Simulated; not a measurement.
# How settings change the result for generalised stacking fault on (110) of a LiCl-LiBr solid solution (56 atoms), part 3 of 3

One fixed geometry of generalised stacking fault on (110) of a LiCl-LiBr solid solution (56 atoms) is solved on a ladder of settings. A setting counts as converged where the r.m.s. difference of forces stays under 1 % of the r.m.s. force.

Kohn-Sham DFT, PBE, PAW (set soft_2), plane waves.

The cell: 28 Li, 10 Br and 18 Cl. The cell is under 6 Å thick along one periodic direction. The host structure and its lattice constant were typed by rule, without a check against the phase diagram.

So far. Step 9 (A run with a doubtful setting): The fault in the input: a hybrid on a k-mesh with support functions (hamiltonian.xc = "hse06", kpoints.mp_grid.grid = [2, 1, 1], support_functions.accuracy = "low" and scf.mixing.beta = 0.2). The fix is to run the hybrid at Γ alone. Step 10 (Other settings): Forces differ from the reference by 0.01 meV/Å r.m.s., 0.0031 % of their size. It took 78 s and 18 cycles; the reference's time can't be set against it, since the two runs asked for unlike analyses.

### 11. What each setting buys

Each row is set against the plane-wave reference (Kohn-Sham DFT, PBE, PAW (set soft_2), plane waves; r.m.s. force component 0.336 eV/Å). Energies are set beside the reference only for runs with its functional, potentials and electron count. The program adds a Pulay correction for the finite basis to its stress, so pressure follows the cutoff otherwise than in a code without one. Times are for 4 threads of Arm Neoverse V2, shared host. The reference's time includes the DOS and grids, which some other runs skip.

```csv
run,"Δ force, r.m.s. (meV/Å)",share of r.m.s. force (%),Δ energy (meV/atom),Δ pressure (GPa),Δ gap (eV),cycles,time,host memory (GiB)
reference,-,-,-,-,-,8,50 s,2.9
cutoff 200 eV,10.3,3.08,396,0.392,0.0921,8,20 s,1.2
functional LDA,21.2,6.32,-,-3.34,-0.330,8,46 s,2.9
support functions low,0.12,0.0356,-0.250,0.0016,9.0e-4,15,82 s,1.5
support functions medium,0.103,0.0306,-0.250,0.0013,7.0e-4,17,90 s,1.5
cutoff 300 eV,0.479,0.143,8.47,-0.0044,0.0062,8,32 s,2.0
norm-conserving potentials (1034 eV),0.491,0.146,-,-0.0058,-8.0e-4,9,2.2 min,4.9
"basis.ecutrho_ratio = 6, magnetization.spin_polarized = true and scf.initial_density.chi_scale = 0.3 §",0.01,0.0031,2.0e-4,0,0,18,78 s,3.6
```

§ No starting moments were typed, so this run doesn't test for magnetism.

### 12. The reference in detail

With the settings judged, the reference run is read for its physics.

Neighbours are counted within 3.06 Å (Li-Cl), 3.02 Å (Li-Br).

Length of the force by element and coordination:

| element | coordination | atoms | mean length of the force (eV/Å) | spread | least | most |
| --- | --- | --- | --- | --- | --- | --- |
| Br | all | 10 | 0.558 | 0.734 | 0.0237 | 1.76 |
| Br | 5 | 3 | 1.68 | 0.094 | 1.54 | 1.76 |
| Br | 6 | 7 | 0.079 | 0.035 | 0.0237 | 0.141 |
| Cl | all | 18 | 0.119 | 0.206 | 0.0274 | 0.960 |
| Cl | 5 | 1 | 0.960 | 0 | 0.960 | 0.960 |
| Cl | 6 | 17 | 0.0696 | 0.032 | 0.0274 | 0.161 |
| Li | all | 28 | 0.344 | 0.469 | 0.0104 | 1.77 |
| Li | 5 | 4 | 1.39 | 0.446 | 0.639 | 1.77 |
| Li | 6 | 24 | 0.169 | 0.093 | 0.0104 | 0.277 |

Löwdin charges by element and coordination (they lack the spilled electrons, 0.031 e an atom on average):

```csv
element,coordination,atoms,mean charge (e),spread,least,most
Br,all,10,-0.548,0.0078,-0.562,-0.540
Br,5,3,-0.560,0.002,-0.562,-0.558
Br,6,7,-0.543,0.0017,-0.546,-0.540
Cl,all,18,-0.629,0.0035,-0.642,-0.626
Cl,5,1,-0.642,0,-0.642,-0.642
Cl,6,17,-0.628,0.0016,-0.632,-0.626
Li,all,28,0.662,0.0141,0.628,0.686
Li,5,4,0.659,0.0118,0.643,0.676
Li,6,24,0.663,0.0144,0.628,0.686
```

States in the cell by windows of 1 eV, zero at the Fermi level; the larger projections on atomic orbitals stand beside the total:

```csv
from (eV),to (eV),total,Cl p,Br p,Li s
-10,-7,0.0,0.0,0.0,0.0
-7,-6,0.2,0.1,0.1,0.0
-6,-5,46.1,26.7,15.1,3.6
-5,-4,54.0,37.2,14.2,1.4
-4,-3,64.2,38.6,24.7,0.2
-3,-2,3.5,0.7,2.8,0.0
-2,2,0.0,0.0,0.0,0.0
2,3,0.4,0.0,0.0,0.2
3,4,13.1,0.4,0.3,4.7
4,5,35.1,0.8,0.5,12.7
```

The curve was stored every 0.100 eV, coarse against its broadening of 0.08 eV, so these counts are rough.

Between -26 and -10 eV lie 56 more states.

The stored curve holds about 224 of the 280 electrons; the rest, give or take the few that broadening carries across the Fermi level, lie in deeper levels below its range.

The levels nearest the highest filled one (over half full), pooled over k-points and spins:

| level less the highest filled one (eV) | occupation |
| --- | --- |
| -0.220 | 2 |
| -0.188 | 2 |
| -0.164 | 2 |
| -0.146 | 2 |
| -0.111 | 2 |
| 0 | 2 |
| 5.40 | 0 |
| 5.81 | 0 |
| 5.87 | 0 |
| 6.03 | 0 |
| 6.18 | 0 |
| 6.22 | 0 |

Valence density in the ca plane at fractional y = 0.000, with atoms of Li and Br and Cl within 0.2 Å of it. It is the smooth field of the valence electrons, not physical close to the nuclei.

Ten steps, logarithmic in the rise over the least value, from '0' (0.0 e/Å³) to '9' (7.9 e/Å³), each cell a mean:
```
00000110279820011014761122322111123444310012
00112221168620000016993011111367311222111111
01234443113211221114772001100499600010016751
02355554210013444311221122211278400000028971
22455455310124666431001244432122112222115751
73455355420135656641002456653100123444211211
84355555310135645642012565564210135666421012
62234554210124666531012565565210246656531013
00122332111113455421002456664210146646531013
00001111156411222211101245543100135666531013
00001110279720011004761122221111123454320012
00112221168610000016993001110367311222111111
01234443113211221114873111100499600011016751
02355554210013444311221122211378400110028971
22455455310124666431012344432122112222116761
73455355320135656642012455553210124444211211
84355555310135645642113554454210135666421012
62234554210124666542113554454211246656531013
00122332111113455421012455554210246646531013
00001111157411222211111345543200135666421013
```
Columns run along c (16.0 Å, from fractional 0.00 to 0.61 of the cell), rows up along a (7.4 Å). Atoms in or near the plane, at fractional coordinates: Br at (0.07, 0.73), Li at (0.14, 0.95), Cl at (0.21, 0.68), Li at (0.28, 0.91), Cl at (0.35, 0.63), Li at (0.43, 0.86), Cl at (0.50, 0.58), Li at (0.57, 0.81), Br at (0.07, 0.23), Li at (0.14, 0.45), Cl at (0.21, 0.18), Li at (0.28, 0.40), Br at (0.35, 0.13), Li at (0.42, 0.36) and more.

Electrostatic potential energy in the ca plane at fractional y = 0.000, with atoms of Li and Br and Cl within 0.2 Å of it. With pseudopotentials it is smooth inside the atoms' cores, unlike the true potential.

Ten even steps from '0' (-47 eV) to '9' (8 eV), each cell a mean:
```
98889998889999997424899999500059999960004999
97557999999988899888999999842479999961004899
96325899999744699999998789988899999985337999
97446999999732589999975468999999878999889999
99878999999854689999974248999998545899999987
99999998899988899999986468999998424799999853
89999963368999999878998889999998645899999852
89999830027999996225899999987899888999999975
89999830017999984001799999732489999998789998
99999962248999984001699999400059999973137999
99889998789999997424899999500059999950005999
97457999999988999888999999842479999961005999
96226899999744799999998789988899999985347999
97446999999732589999975468999999878999889999
98878999999854689999974248999998546899999987
99999988899987899999986468999998424799999863
89999952269999999778998889999998645899999852
79999820027999996225899999987899888999999975
89999830017999984001699999632489999998789998
99999963248999984001699999400169999973137999
```
Columns run along c (16.0 Å, from fractional 0.39 to 1.00 of the cell; values clipped at the 3rd and 97th percentile), rows up along a (7.4 Å). Atoms in or near the plane, at fractional coordinates: Li at (0.99, 0.67), Li at (0.43, 0.86), Cl at (0.50, 0.58), Li at (0.57, 0.81), Cl at (0.64, 0.54), Li at (0.71, 0.77), Cl at (0.78, 0.49), Li at (0.85, 0.72), Cl at (0.92, 0.44), Li at (0.99, 0.17), Li at (0.42, 0.36), Cl at (0.50, 0.09), Li at (0.57, 0.31), Cl at (0.64, 0.04) and more.

Mean Löwdin charges: Br -0.55, Cl -0.63, Li +0.66 e (they miss 0.62 % of the electrons, so they add up to more than the cell's charge).

### 13. Structure statistics

These statistics describe the geometry on which the runs were made.

Density 2.63 g/cm³, 18.40 Å³ an atom.

g(r), total and by pair (bins of 0.2 Å):

| r (Å) | total | Li-Li | Li-Cl | Li-Br | Cl-Cl | Cl-Br | Br-Br |
| --- | --- | --- | --- | --- | --- | --- | --- |
| 2.10 | 0.22 | 0.00 | 0.17 | 0.94 | 0.00 | 0.00 | 0.00 |
| 2.30 | 0.00 | 0.00 | 0.00 | 0.00 | 0.00 | 0.00 | 0.00 |
| 2.50 | 0.00 | 0.00 | 0.00 | 0.00 | 0.00 | 0.00 | 0.00 |
| 2.70 | 6.05 | 0.00 | 12.45 | 11.45 | 0.00 | 0.00 | 0.00 |
| 2.90 | 0.00 | 0.00 | 0.00 | 0.00 | 0.00 | 0.00 | 0.00 |
| 3.10 | 0.00 | 0.00 | 0.00 | 0.00 | 0.00 | 0.00 | 0.00 |
| 3.30 | 0.07 | 0.18 | 0.00 | 0.00 | 0.00 | 0.00 | 0.72 |
| 3.50 | 0.11 | 0.18 | 0.00 | 0.00 | 0.00 | 0.39 | 0.70 |
| 3.70 | 5.95 | 11.76 | 0.06 | 0.32 | 12.80 | 11.18 | 10.66 |
| 3.90 | 0.00 | 0.00 | 0.00 | 0.00 | 0.00 | 0.00 | 0.00 |
| 4.10 | 0.12 | 0.25 | 0.00 | 0.00 | 0.00 | 0.54 | 0.00 |
| 4.30 | 0.00 | 0.00 | 0.00 | 0.00 | 0.00 | 0.00 | 0.00 |
| 4.50 | 2.71 | 0.20 | 5.30 | 5.05 | 0.00 | 0.22 | 0.79 |
| 4.70 | 0.11 | 0.19 | 0.00 | 0.06 | 0.12 | 0.21 | 0.38 |
| 4.90 | 0.21 | 0.00 | 0.31 | 0.62 | 0.00 | 0.00 | 0.00 |
| 5.10 | 0.00 | 0.00 | 0.00 | 0.00 | 0.00 | 0.00 | 0.00 |
| 5.30 | 1.58 | 2.86 | 0.23 | 0.41 | 3.27 | 2.29 | 3.54 |
| 5.50 | 0.07 | 0.14 | 0.00 | 0.00 | 0.00 | 0.15 | 0.55 |
| 5.70 | 0.07 | 0.00 | 0.05 | 0.27 | 0.00 | 0.00 | 0.00 |
| 5.90 | 4.56 | 0.00 | 9.48 | 8.50 | 0.00 | 0.00 | 0.00 |
| 6.10 | 0.00 | 0.00 | 0.00 | 0.00 | 0.00 | 0.00 | 0.00 |
| 6.30 | 0.17 | 0.36 | 0.00 | 0.00 | 0.31 | 0.34 | 0.41 |
| 6.50 | 3.88 | 7.50 | 0.17 | 0.38 | 7.80 | 7.55 | 6.50 |
| 6.70 | 0.09 | 0.19 | 0.00 | 0.00 | 0.00 | 0.41 | 0.00 |
| 6.90 | 0.10 | 0.02 | 0.14 | 0.25 | 0.00 | 0.05 | 0.00 |
| 7.10 | 0.26 | 0.40 | 0.05 | 0.26 | 0.30 | 0.41 | 0.66 |
| 7.30 | 0.10 | 0.08 | 0.11 | 0.14 | 0.00 | 0.17 | 0.00 |
| 7.50 | 1.38 | 2.76 | 0.00 | 0.00 | 2.93 | 2.54 | 2.96 |

Bonds by pair of elements; cutoffs follow the first minimum of g(r), held within bounds set by covalent radii, and pairs that aren't listed don't count as bonded:

```csv
pair A-B,cutoff (Å),bonds,mean length (Å),spread (Å),shortest (Å),B about A,A about B
Li-Cl,3.06,107,2.63,0.046,2.17,3.82,5.94
Li-Br,3.02,57,2.61,0.108,2.14,2.04,5.7
```

How many atoms have how many bonded neighbours:

```
element  mean  5   6
     Br   5.7  3   7
     Cl  5.94  1  17
     Li  5.86  4  24
```

Counting bonds as in the table, 70 % of Br atoms have 6, 94 % of Cl atoms have 6 and 86 % of Li atoms have 6 bonded neighbours.

The surroundings of Li43, which has 5 bonded neighbours where the commonest count for Li is 6, nearest first, numbered as they follow in the input and with coordinates relative to it.

| atom | x | y | z | distance (Å) | bonds | Löwdin charge (e) | Fx | Fy | Fz (eV/Å) |
| --- | --- | --- | --- | --- | --- | --- | --- | --- | --- |
| Li43 | 0.00 | 0.00 | 0.00 | 0.00 | 5 | 0.66 | 0.26 | -0.01 | 0.59 |
| Cl42 | -0.62 | -0.01 | -2.08 | 2.17 | 5 | -0.64 | -0.31 | -0.02 | -0.91 |
| Br2 | -0.01 | 2.63 | 0.00 | 2.63 | 5 | -0.56 | 0.58 | -0.01 | 1.43 |
| Cl30 | 1.87 | -0.02 | 1.84 | 2.63 | 6 | -0.63 | -0.06 | 0.04 | -0.02 |
| Br2 | -0.01 | -2.64 | 0.00 | 2.64 | 5 | -0.56 | 0.58 | -0.01 | 1.43 |
| Br44 | -1.88 | -0.01 | 1.87 | 2.65 | 6 | -0.54 | 0.04 | 0.04 | -0.13 |
| Li1 | -0.62 | 2.63 | -2.07 | 3.40 | 5 | 0.68 | -0.38 | 0.00 | -1.62 |
| Li1 | -0.62 | -2.64 | -2.07 | 3.41 | 5 | 0.68 | -0.38 | 0.00 | -1.62 |
| Li3 | 1.86 | 2.61 | 1.86 | 3.70 | 6 | 0.66 | 0.01 | 0.01 | 0.19 |
| Li45 | -0.01 | -0.02 | 3.70 | 3.70 | 6 | 0.66 | 0.26 | 0.00 | 0.03 |

The column of bonds counts only the pairs Li-Cl within 3.06 Å, Li-Br within 3.02 Å; other neighbours, such as metal atoms beside each other in a compound, aren't counted, and periodic images can show an atom twice.

### 14. Results

- free energy per atom: -948.0106 eV/atom
- density: 2.63 g/cm³
- pressure: 1.071 GPa
- r.m.s. force component: 0.3361 eV/Å
- gap (highest filled to lowest empty level): 5.398 eV
- wall time of the 8 DFT runs: 8.8 min

What this shows: No finished run tests a higher cutoff or a denser k-mesh on its own, so convergence there is open. Of the numerical variants, support functions medium (0.031 %), support functions low (0.036 %) and cutoff 300 eV (0.14 %) stay within 1 % of the reference; cutoff 200 eV (3.1 %) lies over 1 %. Among the changes of functional, dispersion, potentials or spin set against this reference that can be judged, functional LDA moves the forces most, by 21 meV/Å r.m.s. (6.3 %). Left aside here: basis.ecutrho_ratio = 6, magnetization.spin_polarized = true and scf.initial_density.chi_scale = 0.3 (0.01 meV/Å). At 56 atoms the fastest of the runs at a preset level, support functions low, takes roughly 1.7 times the time of plane waves (whose run also made extra analyses, so the like-for-like ratio is larger), in 15 SCF cycles against 8. Differences between support functions and plane waves include what basis error the plane-wave run still has.

Between filled and empty levels lie 5.40 eV on the run's k-points; the mesh holds the band edges only if they fold onto it, so the gap at this level can be narrower or closed, while semilocal functionals tend to narrow gaps against experiment. Counting bonds as in the table, 70 % of Br atoms have 6, 94 % of Cl atoms have 6 and 86 % of Li atoms have 6 bonded neighbours.

Caveats: The geometry was built by rule, was displaced at random and isn't relaxed at this level: its force components are 0.34 eV/Å r.m.s.

[Logs are printed without paths, hosts, clocks, repeated set-up lines and the standing remarks that a program may print on its own settings, such as how far it seeks lower states.]

[Hosts, paths, dates, database ids (printed as entryN), source tags and the programs' standing remarks are cut or masked in the printed files.]
